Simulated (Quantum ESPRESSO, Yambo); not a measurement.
**AlN (honeycomb monolayer): changed settings of a GW run in Yambo**

What do changed inputs do to GW on AlN (honeycomb monolayer)?

Program: Yambo 5.3.0. Level of theory: PBE and many-body steps on it, plane waves. Results are calculated unless marked as measured.

This is a report of a sequence of runs, with most program output left out.

## (1) Set-up

The cell holds 2 atoms: 1 Al and 1 N. Cell: a = 3.127 Å, b = 3.127 Å, c = 14.000 Å, α = 90.0°, β = 90.0°, γ = 120.0°. Vacuum lies along c.

Coordinates:

```xyz
2
Lattice="3.1272 0.0000 0.0000 -1.5636 2.7082 0.0000 0.0000 0.0000 14.0000" Properties=species:S:1:pos:R:3
Al    0.0000    1.8055    7.0000
N     1.5636    0.9027    7.0000
```

The structure was relaxed with PBE. The runs that relaxed it are not among those shown.

## (2) Base

This step: Yambo 5.3.0; G0W0 on PBE, plane waves, norm-conserving pseudopotentials.

G0W0 replaces the xc potential by the self-energy, built once from these orbitals. Only a window of levels is corrected, while the sums run over the empty bands that the input names.

The input, gw2.in:

```
HF_and_locXC
gw0
dyson
ppa
em1d
rim_cut
rim_w
RandQpts= 3000000
RandGvec= 100 RL
CUTGeo= "slab z"
RandGvecW= 9 RL
EXXRLvcs= 72 Ry
VXCRLvcs= 288 Ry
Chimod= "HARTREE"
% BndsRnXp
 1 | 77 |
%
NGsBlkXp= 9.5 Ry
% LongDrXp
 1 | 1 | 0 |
%
% GbndRnge
 1 | 77 |
%
DysSolver= "n"
ExtendOut
PPAPntXp= 27.21138 eV
% QPkrange
 19 | 19 | 3 | 6 |
 1 | 1 | 3 | 6 |
%
```

Launch:

```console
OMP_NUM_THREADS=1 mpirun -n 8 yambo -F gw2.in -J gw2 -C gw2 > gw2.log
```

Elapsed: 5.8 min, on 8 MPI ranks of Arm Neoverse V1, shared host; peak memory 4.6 GiB.

This step gave:

```
G0W0 gap on the points computed              : 5.081 eV
starting gap on the mesh                     : 2.907 eV
k of the valence top                         : 0.3333, 0.3333, 0
k of the conduction bottom                   : 0, 0, 0
least direct G0W0 gap on the computed points : 5.687 eV
Z at the valence top                         : 0.7899
Z at the conduction bottom                   : 0.8659
```

The gap on the mesh goes from 2.91 eV to 5.08 eV, a correction of +2.17 eV.

## (3) Field direction

gw6.in, as its differences from gw2.in of step 2:

```diff
@@ -19,3 +19,3 @@
 % LongDrXp
- 1 | 1 | 0 |
+ 1 | 0 | 0 |
 %
```

Launch:

```console
OMP_NUM_THREADS=1 mpirun -n 8 yambo -F gw6.in -J gw6 -C gw6 > gw6.log
```

Wall time 4.9 min (8 MPI ranks); peak memory 4.6 GiB.

Numbers from this step:

```yaml
g0w0_gap_on_the_points_computed: 5.081 eV
starting_gap_on_the_mesh: 2.907 eV
k_of_the_valence_top: 0.3333, 0.3333, 0
k_of_the_conduction_bottom: 0, 0, 0
least_direct_g0w0_gap_on_the_computed_points: 5.687 eV
z_at_the_valence_top: 0.7899
z_at_the_conduction_bottom: 0.8659
```

Against G0W0 in Yambo (12×12×1 mesh, 77 bands, screening to 129.3 eV, Godby-Needs plasmon pole), the gap moves by +0.000 eV.

## (4) Fewer bands in the self-energy

gw7.in, as its differences from gw6.in of step 3:

```diff
@@ -19,6 +19,6 @@
 % LongDrXp
- 1 | 0 | 0 |
+ 1 | 1 | 0 |
 %
 % GbndRnge
- 1 | 77 |
+ 1 | 14 |
 %
```

Launch:

```console
OMP_NUM_THREADS=1 mpirun -n 8 yambo -F gw7.in -J gw7,gw2_W -C gw7 > gw7.log
```

Elapsed: 22 s, on 8 MPI ranks; peak memory 3.5 GiB.

Numbers from this step:

- G0W0 gap on the points computed: 4.734 eV
- starting gap on the mesh: 2.907 eV
- k of the valence top: 0.3333, 0.3333, 0
- k of the conduction bottom: 0, 0, 0
- least direct G0W0 gap on the computed points: 5.312 eV
- Z at the valence top: 0.8015
- Z at the conduction bottom: 0.8730

## (5) Two empty bands

gw8.in, as its differences from gw7.in of step 4:

```diff
@@ -15,3 +15,3 @@
 % BndsRnXp
- 1 | 77 |
+ 1 | 6 |
 %
@@ -22,3 +22,3 @@
 % GbndRnge
- 1 | 14 |
+ 1 | 6 |
 %
```

Launch:

```console
OMP_NUM_THREADS=1 mpirun -n 8 yambo -F gw8.in -J gw8 -C gw8 > gw8.log
```

Run time: 60 s. Hardware: 8 MPI ranks; peak memory 4.4 GiB; 7.8 min of CPU time.

The run ended normally, though the input holds a fault or crude settings.

The fault put into this input: two empty bands. It printed a gap of 5.89 eV, an artefact of the input.

## (6) Side by side

Times are wall times on 8 MPI ranks of Arm Neoverse V1, shared host, good to a factor of about two.

```tsv
run	mesh	bands	screening cutoff (eV)	DFT gap (eV)	gap on the mesh (eV)	direct (eV)	time
base	12×12×1	77	129.3	2.907	5.081	5.687	5.8 min
field direction	12×12×1	77	129.3	2.907	5.081	5.687	4.9 min
fewer bands in the self-energy	12×12×1	14	129.3	2.907	4.734	5.312	22 s
```

## (7) Summary of results

| Quantity | Value |
| --- | --- |
| base | 5.081 eV |
| field direction | 5.081 eV |
| fewer bands in the self-energy | 4.734 eV |
| known limits | not at the basis limit |

**Reading.** Field direction: no change against base (keys changed: LongDrXp). Fewer bands in the self-energy: −0.347 eV against base (keys changed: GbndRnge). Bands and cutoff are finite, so the gap is not at the basis limit. The miss can reach some tenths of an eV and take either sign; the mesh is an error of its own. In the G0W0 runs levels were corrected at 2 k points alone, so a gap called «on the mesh» is the least over those, and an edge elsewhere would be missed.

[Paths, hosts, dates, memory and timing lines, banners, echoed tables and standing remarks are left out of the program output.]

[Logs are printed without paths, hosts, clocks, repeated set-up lines and the standing remarks that a program may print on its own settings, such as how far it seeks lower states.]

[Runs of the session that timed out or met a known fault of the program may be left out.]

[Hosts, paths, dates, database ids (printed as entryN), source tags and the programs' standing remarks are cut or masked in the printed files.]

[This study's Quantum ESPRESSO runs used version 7.5.]
